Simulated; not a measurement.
Records of electronic-structure calculations.

**Electron–phonon scattering in BeCo in the Bh ordering**

Symmetry: P-6m2, No. 187, hexagonal system. Conventional cell: a = 2.441 Å, b = 2.441 Å, c = 3.525 Å, α = 90.00°, β = 90.00°, γ = 120.00°. Nearest to Be lie 6 Co at 2.26 Å and 6 Be at 2.44 Å. Nearest to Co lie 6 Be at 2.26 Å and 6 Co at 2.44 Å. Farther neighbours are not listed.

```xyz
2
Lattice="2.4406 0.0000 0.0000 -1.2203 2.1136 0.0000 0.0000 0.0000 3.5253" Properties=species:S:1:pos:R:3 pbc="T T T"
Be    0.0000    1.4091    0.8813
Co    1.2203    0.7045    2.6439
```

```yaml
method: DFT PBE, scalar-relativistic, plane waves, PAW
program: unnamed code
settings_of_one_run: cutoff 420 eV, 12×12×9 k-mesh, Gaussian occupations, smearing width 0.15 eV, collinear spin, 24×24×12 scattering mesh, 3×3×3 q-mesh, starting moments -0.01 0.13 μB
cost: 10 runs, 14 min in all on 4 threads of Arm Neoverse V2, shared host (the runs of this entry)
notes: The structure was built from a prototype and need not be the compound’s stable phase. The run is spin-polarised, with a total moment of 0.22 μB a cell (absolute 0.27). The program’s warnings: phonon interpolation lacks quadrupole term. The resistivity is not converged: the component that moves most changes by 37 % between the two finest meshes at 300 K. The structure is a hand-built model. In the run quoted no mode is imaginary at the wavevectors of the 3×3×3 mesh; wavevectors off that mesh are interpolated. Only scattering by harmonic phonons counts; impurities, grain boundaries, magnons and spin disorder and thermal expansion are left out. The magnetic order is the one started from and need not be the ground state. The structure was built by hand as an ordered model, and its stability against other phases was not tested.
run: PBE, q 3×3×3, k 12×12×9, scattering 24×24×12
coupling_constant_lambda: spin up: 0.275; spin down: 0.366
log_mean_phonon_energy_omega_log: spin up: 28.6 meV; spin down: 28.0 meV
states_at_the_fermi_level: spin up: 0.577 states/eV/spin/cell; spin down: 1.24 states/eV/spin/cell
resistivity_at_300_k: 11.5, 11.5, 5.59 μΩ cm (xx, yy, zz)
drude_plasma_energy: spin up: 3.90, 3.90, 5.84 eV (xx, yy, zz); spin down: 3.51, 3.51, 5.48 eV (xx, yy, zz)
resistivity_times_mean_free_path: 7.16, 7.16, 4.58 × 10⁻¹⁶ Ω m² (xx, yy, zz)
hall_coefficient_at_300_k: -5.0, -5.0, -3.6 (field along x, y, z) × 10⁻¹¹ m³/C
change_between_its_two_finest_scattering_meshes: λ 9 %, resistivity at 300 K 37 %
time_of_that_run: 6.3 min
```

On the last rung that gave a resistivity at the base settings (q 3×3×3, k 12×12×9, scattering 24×24×12), BeCo in the Bh ordering has λ = 0.34 and a phonon-limited resistivity of 9.50 μΩ cm at 300 K. The coupling is weak (λ = 0.34), so phonons raise the electrons' mass at the Fermi surface by about 34 % in the mean of the spin channels, weighted by their densities of states.

[Logs are printed without paths, hosts, clocks, repeated set-up lines and the standing remarks that a program may print on its own settings, such as how far it seeks lower states.]

[Hosts, paths, dates, database ids (printed as entryN), source tags and the programs' standing remarks are cut or masked in the printed files.]
